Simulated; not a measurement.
## BeS (model cell, started as NiAs type): a soft mode frozen in

Which phase does BeS (model cell, started as NiAs type) fall into along its unstable mode, and how much energy does it gain?

Method: DFT PBEsol, scalar-relativistic, plane waves, PAW; PAW set soft_1.

Most raw output is cut from this account.

The structure was built from a prototype and need not be the compound's stable phase.

## 1. The structure

Symmetry: P6_3/mmc, No. 194, hexagonal system. Conventional cell: a = 3.271 Å, b = 3.271 Å, c = 5.207 Å, α = 90.00°, β = 90.00°, γ = 120.00°. Be has 6 S at 2.29 Å nearest. Nearest to S lie 6 Be at 2.29 Å. Farther neighbours and most contacts between anions are not listed.

## 2. The dispersion

The cell comes from relaxations at this level that are not shown. Stability and thermal properties need the whole zone. Linear response on a 3×3×2 q mesh gives force constants as far as a supercell of that size would, and the tensors from the zone-centre run are typed in so that the long-range dipole term is interpolated apart.

input.yaml reads:

```yaml
crystal:
  lattice:
    - [3.2709862285, 3.0058e-06, 0.0]
    - [-1.6354957174, 2.8327556664, 0.0]
    - [0.0, 0.0, 5.2065966239]
  atoms:
    - { symbol: Be, position: [0.0, 0.0, 0.0] }
    - { symbol: Be, position: [0.0, 0.0, 0.5] }
    - { symbol: S, position: [0.3333333333, 0.6666666667, 0.25] }
    - { symbol: S, position: [0.6666666667, 0.3333333333, 0.75] }
kpoints:
  mp_grid: { grid: [12, 12, 8] }
hamiltonian:
  xc: pbesol
  pseudopotentials: { kind: paw, paw: { folder: soft_1 }, xc_functional: pbe }
scf:
  occupations: { method: fixed }
output:
  eigenvalues: true
phonons:
  method: dfpt
  qmesh: [3, 3, 2]
  temperatures: { t_max: 1000, t_step: 50 }
  qpath:
    path:
      - [[0.0, 0.0, 0.0], [0.5, 0.0, 0.0], [0.33333333, 0.33333333, 0.0], [0.0, 0.0, 0.0], [0.0, 0.0, 0.5], [0.5, 0.0, 0.5], [0.33333333, 0.33333333, 0.5], [0.0, 0.0, 0.5]]
      - [[0.5, 0.0, 0.5], [0.5, 0.0, 0.0]]
      - [[0.33333333, 0.33333333, 0.5], [0.33333333, 0.33333333, 0.0]]
    npoints: 10
  non_analytic_term:
    high_frequency_dielectric_tensor: [[8.9946, 0.0, 0.0], [0.0, 8.9946, 0.0], [0.0, 0.0, 9.9286]]
    born_effective_charges:
      - { species: Be, tensor: [[2.6297, 0.0, 0.0], [0.0, 2.6297, 0.0], [0.0, 0.0, 2.834]] }
      - { species: Be, tensor: [[2.6297, 0.0, 0.0], [0.0, 2.6297, 0.0], [0.0, 0.0, 2.834]] }
      - { species: S, tensor: [[-2.6297, 0.0, 0.0], [0.0, -2.6297, 0.0], [0.0, 0.0, -2.834]] }
      - { species: S, tensor: [[-2.6297, 0.0, 0.0], [0.0, -2.6297, 0.0], [0.0, 0.0, -2.834]] }
    source: "zone-centre run at this cell"
```

Run with:

```console
$ dft run input.yaml --threads 4 --pin off --max-ram 10240MiB --backend cpu --events-out ev --progress --plain --runs-dir out
```

Elapsed: 2.4 min, on 4 threads of Arm Neoverse V2, shared host; peak memory 1.7 GiB; 9.4 min of CPU time.

Numbers from this step:

```
gap on the k-mesh                                       : 1.392 eV
volume per atom                                         : 12.06 Å³
sum-rule residual before enforcement                    : 3.94e-5 eV/Å²
lowest frequency on the path                            : -176.6 cm⁻¹
point group                                             : 6/mmm
highest frequency on the path or at a solved wavevector : 595.4 cm⁻¹
highest optical mode at the zone centre (no LO-TO term) : 595.4 cm⁻¹
lowest optical zone-centre mode                         : -176.6 cm⁻¹
lowest mode on the q mesh (acoustic modes at Γ apart)   : -176.6 cm⁻¹
```

Frequencies (cm⁻¹) solved at each irreducible wavevector; negative means imaginary. Frequencies by wavevector, by row:

```csv
q in reciprocal lattice units,star,mode 1,mode 2,mode 3,mode 4,mode 10,mode 11,mode 12
0 0 0,1,-176.6,-18.6,-18.6,0,281,349.4,595.4
0 0 -0.5,1,51.3,51.3,51.3,51.3,285.1,526.4,526.4
0 0.3333 0,6,-142.1,118,131.4,199,304.7,381.6,569.2
0 0.3333 -0.5,6,164.1,164.1,179.2,179.2,327.3,401.3,401.3
0.3333 0.3333 0,2,-111.6,202.8,207.6,207.6,342.8,344.4,344.4
0.3333 0.3333 -0.5,2,142.2,142.2,172.4,172.4,345.6,422.5,422.5
```

Interpolated from a 3×3×2 q mesh, with the LO-TO term (at Γ the limit along the path; where Γ stands inside the path, tables give the limit on arrival). Phonon branches along the path, in cm⁻¹:

```csv
point,branch 1,branch 2,branch 3,branch 4,branch 9,branch 10,branch 11,branch 12
Γ,-177,-19,-19,0,281,349,549,595
halfway,-149,92,110,170,299,322,451,569
M,-140,52,181,191,298,310,360,567
halfway,-125,174,188,191,300,316,357,499
K,-112,203,208,208,319,343,344,344
halfway,-140,105,124,180,312,313,467,528
Γ,-177,-19,-19,0,281,349,549,595
halfway,25,25,42,42,285,326,474,576
A,51,51,51,51,285,285,526,526
halfway,127,127,186,186,320,320,425,425
L,161,161,177,177,359,359,388,388
halfway,154,154,164,164,354,354,406,406
H,142,142,172,172,346,346,422,422
halfway,138,138,181,181,323,323,412,412
A,51,51,51,51,285,285,526,526
jump to L,161,161,177,177,359,359,388,388
halfway,54,126,172,207,296,325,368,516
M,-140,52,181,191,298,310,360,567
jump to H,142,142,172,172,346,346,422,422
halfway,58,182,182,195,336,336,387,387
K,-112,203,208,208,319,343,344,344
```

Symmetry leaves 6 wavevectors to solve. The lowest mode among them, the acoustic zeros apart, lies at Γ and is imaginary, 176.6i cm⁻¹, so the energy falls along it.

## 3. The mode frozen in, largest atomic shift 0 Å

The mode followed lies at Γ with frequency 176.6i cm⁻¹, the softest among the wavevectors solved. At small amplitude the distorted cell has space group no. 186 by a symmetry search on the positions. The undistorted cell that holds it gives the zero of energy on the same k mesh.

input.yaml, the sections that differ from step 2:

```yaml
scf:
  occupations: { method: gaussian, width: 0.02 }
output:
  forces: true
  stress: true
  eigenvalues: true
# crystal, kpoints, hamiltonian: as in step 2
# phonons: removed
```

Elapsed: 0.72 s, on 4 threads; peak memory 0.33 GiB.

Numbers from this step:

```yaml
pressure: -0.001405 GPa
energy_from_the_undistorted_cell: 0 meV/atom
```

At this level the gap is 1.39 eV on the k-mesh of the self-consistent run, which can miss the band edges.

## 4. The mode frozen in, largest atomic shift 0.22 Å

The atoms are moved along the unstable eigenvector, the largest shift by 0.22 Å, with the cell fixed.

input.yaml, the sections that differ from step 3:

```yaml
crystal:
  lattice:
    - [3.2709862285, 3.0058e-06, 0.0]
    - [-1.6354957174, 2.8327556664, 0.0]
    - [0.0, 0.0, 5.2065966239]
  atoms:
    - { symbol: Be, position: [0.0, 0.0, -0.0422540896] }
    - { symbol: Be, position: [0.0, 0.0, 0.4577459104] }
    - { symbol: S, position: [0.3333333333, 0.6666666667, 0.2618777789] }
    - { symbol: S, position: [0.6666666667, 0.3333333333, 0.7618777789] }
# kpoints, hamiltonian, scf, output: as in step 3
```

Elapsed: 1.4 s, on 4 threads; peak memory 0.36 GiB.

This step gave:

* pressure: 2.994 GPa
* gap on the k-mesh: 0.9994 eV
* energy from the undistorted cell: -9.473 meV/atom

The energy, extrapolated to zero smearing, is -9.47 meV/atom against the undistorted cell.

The run ends at a pressure of 2.99 GPa, with forces up to 0.053 eV/Å.

## 5. Energy along the mode, all amplitudes (two of the runs are shown above)

An imaginary frequency means negative curvature, so the energy should fall and then rise again as anharmonic terms take over.

This step gave:

```
depth at the lowest point sampled  : 9.473 meV/atom
largest atomic shift at that point : 0.22 Å
```

Table of energy from the parent by largest atomic shift:

```csv
largest atomic shift (Å),energy from the parent (meV/atom)
0.000,0
0.040,-0.521
0.080,-1.99
0.140,-5.33
0.220,-9.47
0.320,-8.35
0.450,12.3
```

Displacement at unit largest shift by atom:

```csv
atom,x (Å),y (Å),z (Å),size
Be1,0.00,0.00,-1.00,1.00
Be2,0.00,0.00,-1.00,1.00
S3,0.00,0.00,0.28,0.28
S4,0.00,0.00,0.28,0.28
```

The lowest of the steps tried is at 0.22 Å, 9.47 meV/atom below the parent; the bottom of the well need not coincide with a step.

## 6. Relaxing from the distorted cell

Starting from the lowest point found, all atoms and the cell are let go, so that strain and other modes of the same symmetry can join in.

Changes to input.yaml since step 4:

```diff
@@ -16,3 +16,3 @@
 scf:
-  occupations: { method: gaussian, width: 0.02 }
+  occupations: { method: fixed }
 output:
@@ -21 +21,6 @@
   eigenvalues: true
+relax:
+  adjacent_minimum: "off"
+  f_tol: 0.002
+  max_steps: 120
+  cell: { stress_tol: 0.03 }
```

It took 34 s on 4 threads; peak memory 0.46 GiB; 2.2 min of CPU time.

Step by step:

```csv
step,energy less that of the first step (eV),largest force component (eV/Å),pressure (GPa),volume (Å³)
1,0.0000,0.0535,2.99,48.24
2,-0.0203,0.1948,0.66,49.46
3,-0.0287,0.2028,-0.24,49.97
4,-0.0471,0.2197,-1.09,50.94
5,-0.1343,0.2165,0.12,53.06
6,-0.2739,0.0324,4.44,55.99
7,-0.4110,0.0393,3.55,60.11
8,-0.5157,0.0506,1.19,64.36
9,-0.5691,0.0237,0.80,67.06
10,-0.5861,0.0045,0.03,69.83
11,-0.5862,0.0000,0.00,70.00
12*,-0.6352,0.0000,0.68,70.00
13,-0.6535,0.0001,0.31,72.72
14,-0.6611,0.0017,0.13,75.34
15,-0.6623,0.0001,-0.03,76.76
16,-0.6623,0.0001,-0.03,77.28
17,-0.6623,0.0001,-0.01,77.36
18*,-0.6636,0.0001,0.00,77.36
19,-0.6637,0.0004,0.01,77.65
20,-0.6637,0.0003,0.00,77.73
21*,-0.6637,0.0003,0.00,77.73
```

Relaxation steps marked * repeat the geometry before them on a plane-wave basis chosen anew for their cell, so energy and pressure can jump there.

Forces are held to the 12 operations that the run works with; a distortion that breaks them can't arise in this run.

```csv
cell as run,before,after,change
a (Å),3.271,3.437,+5.1 %
b (Å),3.271,3.437,+5.1 %
c (Å),5.207,7.598,+45.9 %
volume (Å³/atom),12.06,19.43,+61.1 %
```

The atoms that moved most (Å, as changes of fractional coordinates times the final cell):

```csv
atom,dx,dy,dz,length
S4,0.000,0.000,0.744,0.744
Be1,0.000,0.000,-0.744,0.744
Be2,0.000,0.000,-0.744,0.744
S3,0.000,0.000,0.744,0.744
```

The relaxed structure:

```cif
data_structure
_symmetry_space_group_name_H-M 'P 1'
_symmetry_Int_Tables_number 1
_cell_length_a 3.4371
_cell_length_b 3.4371
_cell_length_c 7.5979
_cell_angle_alpha 90.000
_cell_angle_beta 90.000
_cell_angle_gamma 120.000
_cell_volume 77.73
loop_
_atom_site_label
_atom_site_type_symbol
_atom_site_fract_x
_atom_site_fract_y
_atom_site_fract_z
_atom_site_occupancy
Be1 Be 0.00000 0.00000 0.85978 1
Be2 Be 0.00000 0.00000 0.35978 1
S3 S 0.33333 0.66667 0.35984 1
S4 S 0.66667 0.33333 0.85984 1
```

This step gave:

- pressure: 0.001221 GPa
- gap on the k-mesh: 3.341 eV
- volume per atom: 19.43 Å³

The distorted start has space group P6_3mc; the relaxation ends in P6_3/mmc.

## 7. The new phase in its own primitive cell

The relaxed structure is symmetrised, reduced to its primitive cell and relaxed tightly, as its phonons need.

input.yaml, the sections that differ from step 6:

```yaml
crystal:
  lattice:
    - [3.4370935308, 0.0, 0.0]
    - [-1.7185467654, 2.9766103128, 0.0]
    - [0.0, 0.0, 7.5978965707]
  atoms:
    - { symbol: Be, position: [0.0, 0.0, 0.75] }
    - { symbol: Be, position: [0.0, 0.0, 0.25] }
    - { symbol: S, position: [0.3333333333, 0.6666666667, 0.25] }
    - { symbol: S, position: [0.6666666667, 0.3333333333, 0.75] }
kpoints:
  mp_grid: { grid: [9, 9, 4] }
relax:
  adjacent_minimum: "off"
  f_tol: 0.001
  max_steps: 60
  cell: { stress_tol: 0.01 }
# hamiltonian, scf, output: as in step 6
```

Wall time 1.2 s (4 threads); peak memory 0.35 GiB.

Little changed from the start: no atom moved by 0.005 Å and no cell edge by 0.1 %.

Numbers from this step:

```yaml
pressure: 0.001376 GPa
gap_on_the_k_mesh: 3.350 eV
direct_gap_on_mesh: 3.435 eV
```

The forces vanish by symmetry and the pressure is 0.001 GPa, within the tolerances set. The cell now holds 19.43 Å³/atom.

## 8. Modes of the new phase, k-mesh 9×9×4

A relaxed structure may still be a saddle point, so its zone-centre modes are computed. The response to a homogeneous field gives the Born charges and the dielectric tensor, and its change with displacement the Raman tensors.

Changes to input.yaml since step 7:

```diff
@@ -18,9 +18,7 @@
 output:
-  forces: true
-  stress: true
   eigenvalues: true
-relax:
-  adjacent_minimum: "off"
-  f_tol: 0.001
-  max_steps: 60
-  cell: { stress_tol: 0.01 }
+phonons:
+  method: dfpt
+  dielectric: true
+  rigid_motions: translations
+  raman: true
```

Elapsed: 1.9 min, on 4 threads; peak memory 1.4 GiB; 7.6 min of CPU time.

Numbers from this step:

```
sum-rule residual before enforcement                    : 3.36e-4 eV/Å²
miss of the charge sum rule                             : 0.001388 e
estimated error of the dielectric tensor                : 0.01134
estimated error of the Born charges                     : 0.007014 e
highest optical mode at the zone centre (no LO-TO term) : 748.8 cm⁻¹
lowest optical zone-centre mode                         : 13.41 cm⁻¹
mean high-frequency dielectric constant                 : 4.123
largest Born charge (third of the trace)                : 1.532 e
mean static dielectric constant                         : 5.695
top of the zone-centre spectrum with the field          : 845.2 cm⁻¹
```

Without the LO-TO term. Patterns of degenerate modes are one choice out of their space. The modes at Γ (shares of kinetic energy by element, %):

```csv
mode,frequency (cm⁻¹),symmetry,Be %,S %
1,0.0,acoustic,22,78
2,0.0,acoustic,22,78
3,0.0,acoustic,22,78
4,13.4,E2g,22,78
5,13.4,E2g,22,78
6,55.1,B1g,21,79
7,168.8,A2u,78,22
8,221.0,B1g,79,21
9,747.5,E1u,78,22
10,747.5,E1u,78,22
11,748.8,E2g,78,22
12,748.8,E2g,78,22
```

Displacements in mode 4 (13.4 cm⁻¹), the largest set to 1:
```
Be1 -0.26  1.00  0.00
Be2  0.26 -1.00  0.00
S3   0.26 -0.99  0.00
S4  -0.26  0.99  0.00
```

Displacements in mode 12 (748.8 cm⁻¹), the largest set to 1:
```
Be1  0.00  1.00  0.00
Be2  0.00 -1.00  0.00
S3   0.00  0.28  0.00
S4   0.00 -0.28  0.00
```

Optical modes at the zone centre, without and with the macroscopic field of the longitudinal modes; each column is sorted by frequency, so a row need not hold one and the same mode. Modes with and without the field, by row:

```csv
rank among optical modes,no field (cm⁻¹),"q along (1, 0, 0) (cm⁻¹)","q along (0, 0, 1) (cm⁻¹)"
1,13.4,13.4,13.4
2,13.4,13.4,13.4
3,55.1,55.1,55.1
4,168.8,168.8,219.9
5,221,221,221
6,747.5,747.5,747.5
7,747.5,748.8,747.5
8,748.8,748.8,748.8
9,748.8,845.2,748.8
```

Born charge (rows field, columns displacement) (e), principal values of the symmetric part by kind of site:

```csv
atom,atoms with these values,low,middle,high,mean
Be1,2,0.58,2.01,2.01,1.53
S3,2,-2.01,-2.01,-0.58,-1.53
```

In full for Be1:

```
2.01 0.00 0.00
0.00 2.01 0.00
0.00 0.00 0.58
```

High-frequency dielectric tensor:

```
4.66 0.00 0.00
0.00 4.66 0.00
0.00 0.00 3.04
```

Static dielectric tensor (ions relaxed, fixed cell):

```
5.96 0.00 0.00
0.00 5.96 0.00
0.00 0.00 5.16
```

Transverse modes. Lines of the infrared spectrum (strongest = 100):

```csv
position (cm⁻¹),relative intensity
13,0.0
55,0.0
169,4.2
221,0.0
748,100
749,0.0
```

Activity x (w_L - w)^4 (n + 1)/w, 532 nm, 300 K; modes without the macroscopic field alone. Lines of the Raman spectrum (strongest = 100):

```csv
position (cm⁻¹),relative intensity
13,5.1
55,0.0
169,0.0
221,0.0
748,0.0
749,100
```

Before it was imposed, the acoustic sum rule was missed by 3.4e-4 eV/Å² and the charge sum rule by 0.0014 e. Small misses are needed for a sound result but don't prove that mesh and cutoff are converged. The lowest optical mode is real, 13.4 cm⁻¹.

## 9. Results

```yaml
unstable_mode_of_the_parent: q = (0, 0, 0), 177i cm⁻¹
depth_at_the_lowest_point_sampled: 9.47 meV/atom
largest_atomic_shift_at_that_point: 0.22 Å
space_group_reached_within_0p01_a: P6_3/mmc
energy_gained_over_the_parent_first_relaxation_on_the_mesh_of_the_frozen_mode: 175 meV/atom
volume_per_atom_phase_reached: 19.4 Å³
gap_on_the_k_mesh_phase_reached: 3.35 eV
lowest_optical_zone_centre_mode_phase_reached: 13.4 cm⁻¹
highest_optical_mode_at_the_zone_centre_no_lo_to_term_phase_reached: 749 cm⁻¹
```

**Reading.** Along this mode the structure falls into P6_3/mmc, 175 meV/atom below the parent. At the parent's cell the well is 9.473 meV/atom deep on the steps tried, with its lowest point at a shift of 0.22 Å. Relaxing atoms and cell changes the gain by +165.92 meV/atom against the lowest step (energies at zero smearing). Most of the total comes from this relaxation. The end point has the space group of the parent. The new phase has no imaginary mode at the zone centre of its cell; other wavevectors were not checked. Of the 2 patterns followed to their end from this parent, this one reaches the lowest energy. Each path keeps the symmetry of its pattern, so a lower phase may lie along a pattern not tried. The program warns that the interpolation holds no quadrupole term, so branches close to Γ can be off in this crystal. An optical mode within 15 cm⁻¹ of zero is at the mercy of small errors in the force constants, and even its sign is uncertain. The PAW files were made for PBE and serve the other functionals too. The starting cell was built on a prototype and not taken from a measurement, so the phase need not exist.

[Logs are printed without paths, hosts, clocks, repeated set-up lines and the standing remarks that a program may print on its own settings, such as how far it seeks lower states.]

[Hosts, paths, dates, database ids (printed as entryN), source tags and the programs' standing remarks are cut or masked in the printed files.]
